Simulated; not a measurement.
# A thicker film of MgF2 (110) from three thinner ones

In a field along its normal an insulating film takes a dipole p. Written as a length, p/(ε₀AE), it should grow by 1 − 1/ε for each ångström added.

**Method.** Plane waves with PAW datasets (the program's set soft_2), PBEsol; rutile films relaxed at a bulk in-plane lattice constant near the measured one, then held in weak fields of both signs with a dipole correction (A is the cell's area, E the outer field).

| run | distance between the outer atoms (Å) | p/(ε₀AE) (Å) |
| --- | --- | --- |
| 2 units | 6.118 | 3.631 |
| 3 units | 9.134 | 5.269 |
| 4 units | 12.537 | 6.946 |
| 5 units | 15.762 | ? |

**Question.** What value belongs in the row marked “?”, and how far can the other rows tell?

A least-squares line through the 3 rows shown has slope 0.5159 and intercept 0.5032; no row lies more than 0.054 Å off it. That slope means ε = 1/(1 − 0.5159) = 2.07. At 15.762 it gives 0.5159 × 15.762 + 0.5032 = 8.635 Å, beyond the rows fitted. Rounding and scatter of the rows alone allow about ±0.108 Å there.

The run itself gives 8.607 Å: a miss of −0.028 Å, or 0.3 % of the value. The length is met to within 1 %, though ε is more sensitive than the length: the two thickest films give ε = 2.06.

**Limits.** This is the electronic response alone. A unit is one step of the cut along the normal (a plane, a pair of planes or a cell), and the layers relax along it, away from their bulk spacing where the functional's lattice constant differs from the one held.

Measured cost of this study's runs, whether or not they are used above (PBEsol, MgF2, k-mesh 8×4×1, cutoff 420 eV), all on 4 threads of Arm Neoverse V1, shared host:

| run | atoms | runs | wall time |
| --- | --- | --- | --- |
| relaxation of atoms | 12 | 3 | 38 to 74 s each |
| SCF | 12 | 2 | 15 s each |
| relaxation of atoms | 18 | 1 | 2.5 min |
| SCF | 18 | 2 | 30 s each |
| relaxation of atoms | 24 | 3 | 2.2 to 4.4 min each |
| SCF | 24 | 2 | 53 s each |
| relaxation of atoms and DOS | 30 | 1 | 7.6 min |
| SCF | 30 | 2 | 82 to 83 s each |
| relaxation of atoms | 30 | 2 | 3 to 4.2 min each |
